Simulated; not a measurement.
# Quasiparticle gap of Ge2MoN4 (MoSi2N4-type monolayer), part 2 of 2

Wanted: the fundamental gap of Ge2MoN4 (MoSi2N4-type monolayer) with a many-body correction, and what it costs.

LDA, then G0W0 on it, plane waves, PAW. Known limits of the many-body steps: not at the basis limit; coarse mesh for a sheet; no spin-orbit coupling.

So far. Step 2 (The LDA band structure): The gap is indirect, with the least direct gap 0.73 eV higher. Step 3 (G0W0 on the 6×6×1 mesh): The gap on the mesh goes from 1.02 eV to 1.70 eV, a correction of +0.68 eV. Between the two edge states, bare exchange in place of the xc potential would open the gap by 4.60 eV, and correlation takes back 3.92 eV.

## (3) G0W0 on the 6×6×1 mesh (continued)

Level of this step: G0W0 on LDA, plane waves, PAW; PAW set soft_1.

The parts of the quasiparticle energy at the two band edges (eV; QP = start + Σx + Σc − Vxc):

```csv
run,edge,start,Σx,Σc,Vxc,Z,QP
G0W0,valence top,-5.72,-20.19,0.72,-19.91,0.75,-5.28
G0W0,conduction bottom,-4.70,-17.01,-3.20,-21.32,0.74,-3.58
```

The mesh misses an edge: the LDA gap is 1.02 eV on it and 1.01 eV over path and its own mesh together. Taking the shift of +0.68 eV as rigid gives 1.69 eV for the zone.

## (4) Spin-orbit coupling

The many-body steps leave out spin-orbit coupling, so its effect is taken from a two-component run, with twice the bands.

This step: DFT, LDA with spin-orbit coupling, plane waves, PAW; PAW set soft_1.

Contents of input.yaml:

```yaml
crystal:
  lattice:
    - [2.9743497379, 0.0, 0.0]
    - [-1.4871748689, 2.5758624327, 0.0]
    - [0.0, 0.0, 37.7]
  atoms:
    - { symbol: Mo, position: [0.0, 0.0, 0.5] }
    - { symbol: "N", position: [0.3333333333, 0.6666666667, 0.5317146755] }
    - { symbol: "N", position: [0.3333333333, 0.6666666667, 0.4682853245] }
    - { symbol: Ge, position: [0.3333333333, 0.6666666667, 0.5806690192] }
    - { symbol: Ge, position: [0.3333333333, 0.6666666667, 0.4193309808] }
    - { symbol: "N", position: [0.6666666667, 0.3333333333, 0.5964224723] }
    - { symbol: "N", position: [0.6666666667, 0.3333333333, 0.4035775277] }
  periodic: [true, true, false]
kpoints:
  mp_grid: { grid: [9, 9, 1] }
  band_path:
    path:
      - [0, 0, 0]
      - [0.5, 0, 0]
      - [0.3333333333333, 0.3333333333333, 0]
      - [0, 0, 0]
    npoints: 10
hamiltonian:
  xc: lda
  pseudopotentials: { kind: paw_fr, paw: { folder: soft_1 }, xc_functional: pbe }
scf:
  occupations: { method: fermi_dirac, width: 0.02 }
  n_extra_bands: 12
magnetization:
  noncollinear: true
  spin_orbit: true
output:
  eigenvalues: true
```

On the command line:

```console
$ dft run input.yaml --threads 4 --pin off --max-ram 17510MiB --backend cpu --events-out ev --progress --plain --runs-dir out
```

Numbers of over 12 decimals in the logs are rounded to 6 here.

The log of the run:

```text
[...]
non-collinear run that drives no moment, with spin-orbit: no starting moment large enough to seed its density (crystal.atoms[].spin), no starting occupations that ask for one, no magnetisation constraint and no magnetic field, so the semilocal B_xc is pinned to zero
Crystal: 7 atoms, lattice volume = 288.839 Å³
Basis set: ecut = 420 eV, 5513 PW (Γ)
Bands: 74, of which v1, the nominal top of the filled ones, is band 62 counted from 1 (61 counted from 0)
Symmetry: 12 space group operations + 12 with time reversal
[...]
k-points: 12 of 81 (time reversal used)
Projection manifold: j_resolved (fully-relativistic pseudo-atomic orbitals)
[...]
SCF iter   1: F=—  HF=-14782.710427 eV  |F-HF|=—  |Δ(HF+E_count)|=         —  Δρ=9.97e-2  dr2=3.37e1  dr2_m=0.00e0 (ungated)  ethr=3.10e-3  |M|=0.00e0 ∫|m|=0.00e0 μB  |m|>n=0.0e0 m-floor=0.0e0 τ_xc=0.0e0  β_m=0.30  ⟨swp⟩=11.2  Hψ=6333  notcnv=0  defer=4
[...]
spin=Noncollinear: Resta preconditioning applied to the charge; magnetization (m_x, m_y, m_z) channels mix plain (no charge-response kernel on spin).
SCF iter   2: F=—  HF=-14774.397573 eV  |F-HF|=—  |Δ(HF+E_count)|=    8.31e0  Δρ=2.94e-2  dr2=2.37e0  dr2_m=0.00e0 (ungated)  ethr=3.10e-3  |M|=0.00e0 ∫|m|=0.00e0 μB  |m|>n=0.0e0 m-floor=0.0e0 τ_xc=0.0e0  β_m=0.32  ⟨swp⟩=5.0  Hψ=2491  notcnv=0  defer=62
[...]
SCF iter  11: F=-14773.716601 eV  HF=-14773.716601 eV  |F-HF|=1.05e-8  |Δ(HF+E_count)|=   8.01e-9  Δρ=2.15e-6  dr2=1.48e-8  dr2_m=0.00e0 (ungated)  ethr=1.61e-10  |M|=0.00e0 ∫|m|=0.00e0 μB  |m|>n=0.0e0 m-floor=0.0e0 τ_xc=0.0e0  ⟨swp⟩=2.2  Hψ=1633  notcnv=0
SCF 1 converged in 11 iterations: F = -14773.716601 eV  dr2 = 1.48e-8
[...]
SCF converged after 11 iterations
Magnetization: |M| = 0.0000 μB,  M = (+0.0000, +0.0000, +0.0000) μB
Absolute magnetization: 0.0000 μB (∫|m|)
  site 0: m = (+0.0000, +0.0000, +0.0000) μB, |m| = 0.0000 μB  (R = 0.86 Å)
  site 1: m = (+0.0000, +0.0000, +0.0000) μB, |m| = 0.0000 μB  (R = 0.76 Å)
  site 2: m = (+0.0000, +0.0000, +0.0000) μB, |m| = 0.0000 μB  (R = 0.76 Å)
  site 3: m = (+0.0000, +0.0000, +0.0000) μB, |m| = 0.0000 μB  (R = 0.75 Å)
  site 4: m = (+0.0000, +0.0000, +0.0000) μB, |m| = 0.0000 μB  (R = 0.75 Å)
  site 5: m = (+0.0000, +0.0000, +0.0000) μB, |m| = 0.0000 μB  (R = 0.75 Å)
  site 6: m = (+0.0000, +0.0000, +0.0000) μB, |m| = 0.0000 μB  (R = 0.75 Å)
Free energy (F): -14773.716601 eV
[...]
Internal energy: -14773.716601 eV  (E = F + TS)
E sigma→0 (E₀):  -14773.716601 eV
Fermi energy:    -5.206949 eV
[...]
--- Band table (eV; the first three rows and the last of 12) ---
  k-point 0: bands = [... 58 lower, -7.7118, -7.7118, -5.7121, -5.7121, -3.3918, -3.3918, -3.3227, -3.3227, ... 8 higher]
  k-point 1: bands = [... 58 lower, -7.5375, -7.5375, -5.8227, -5.8227, -3.6134, -3.6134, -3.2847, -3.2847, ... 8 higher]
  k-point 2: bands = [... 58 lower, -7.7112, -7.7112, -6.5954, -6.5954, -3.4159, -3.4159, -3.1210, -3.1210, ... 8 higher]
  k-point 11: bands = [... 58 lower, -8.1546, -8.1473, -6.4941, -6.3544, -4.6898, -4.6869, -2.4046, -2.2405, ... 8 higher]
```

It took 2.1 min on 4 threads of Arm Neoverse N1, shared host; peak memory 2 GiB; 8.1 min of CPU time.

Numbers from this step:

```
filled bands                    : 62
gap                             : 1.008 eV
valence top at                  : k = (0.050, 0.000, 0.000)
conduction bottom at            : K
least direct gap                : 1.665 eV
cell height                     : 37.70 Å
thickness between outer atoms   : 7.270 Å
ionisation potential (top face) : 5.697 eV
electron affinity (top face)    : 4.690 eV
```

The gap is that of LDA.

With spin-orbit coupling the LDA gap goes from 1.010 eV to 1.008 eV, a change of −0.002 eV, read at the same corners and edge points and on the mesh. Added to the G0W0 gap, 1.688 eV (1.700 eV on the mesh, less 0.012 eV for edges off it), it gives 1.686 eV.

## (5) Summary of results

```json
{
  "LDA gap": "1.01 eV, indirect",
  "G0W0 gap on the mesh": "1.70 eV, from k = Γ to k = (0.333, 0.333, 0.000)",
  "G0W0 gap over the zone (rigid shift)": "1.69 eV",
  "with the spin-orbit change": "1.69 eV",
  "GW settings": "6×6×1 mesh, 343 empty bands, screening to 65 eV, PAW set soft_1 files",
  "known limits": "not at the basis limit; coarse mesh for a sheet"
}
```

What this shows: G0W0 changes the gap by +0.68 eV, from 1.02 eV to 1.70 eV on the mesh: the valence edge shifts by +0.44 eV and the conduction edge by +1.12 eV on the run's own scale; in a sheet such absolute shifts are far from their band limit. Z is 0.75 and 0.74 at the edges, as usual for well-defined quasiparticles. The GW step took 5.8 min, about 18 times the 19 s of the LDA step. Bands and cutoff are finite, so the gap is not at the basis limit. The miss can reach some tenths of an eV and take either sign; the mesh is an error of its own. The mesh in the plane is coarse for a sheet; gap and any exciton binding can still move on denser ones.

[Paths, hosts, dates, memory and timing lines, banners, echoed tables and standing remarks are left out of the program output.]

[Logs are printed without paths, hosts, clocks, repeated set-up lines and the standing remarks that a program may print on its own settings, such as how far it seeks lower states.]

[Runs of the session that timed out or met a known fault of the program may be left out.]

[Cells called generated may have been cut or substituted from an entry of the Crystallography Open Database or the Materials Project.]

[Hosts, paths, dates, database ids (printed as entryN), source tags and the programs' standing remarks are cut or masked in the printed files.]
